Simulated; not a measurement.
**CsSnI3 (model cell, started as cubic perovskite with Sn in the octahedra): relaxing the cell for a phonon run**

The structure is cubic, space group Pm-3m (No. 221). Conventional cell: a = 6.035 Å, b = 6.035 Å, c = 6.035 Å, α = 90.00°, β = 90.00°, γ = 90.00°. Nearest to Cs lie 12 I at 4.27 Å. Nearest to Sn lie 6 I at 3.02 Å. Nearest to I lie 2 Sn at 3.02 Å and 4 Cs at 4.27 Å. Farther neighbours and most contacts between anions are not listed.

| Property | Result |
| --- | --- |
| method | DFT LDA, scalar-relativistic, plane waves, PAW; PAW set soft_1 |
| program | unnamed code |
| settings of one run | cutoff 420 eV, 6×6×6 k-mesh, Methfessel-Paxton occupations, smearing width 0.2 eV, PAW set soft 1 |
| cost | 4 runs, 25 s in all on 8 threads of Arm Neoverse V1, shared host (the runs of this entry) |
| notes | The structure was built from a prototype and need not be the compound’s stable phase. Spin-orbit coupling is left out, which can matter for the heavy elements here. The PAW files were made for PBE and serve the other functionals too. The starting cell was built on a prototype and not taken from a measurement, so the phase need not exist. |
| space group after relaxation (within 0.01 Å) | Pm-3m |
| lattice constant a | 6.035 Å |
| lattice constant b | 6.035 Å |
| lattice constant c | 6.035 Å |
| volume per atom | 44.0 Å³ |

The forces vanish by symmetry and the pressure is -0.004 GPa, within the tolerances set. The cell now holds 43.96 Å³/atom. The relaxation keeps the symmetry of its start, so it says nothing on stability against lower symmetry.

[Hosts, paths, dates, database ids (printed as entryN), source tags and the programs' standing remarks are cut or masked in the printed files.]
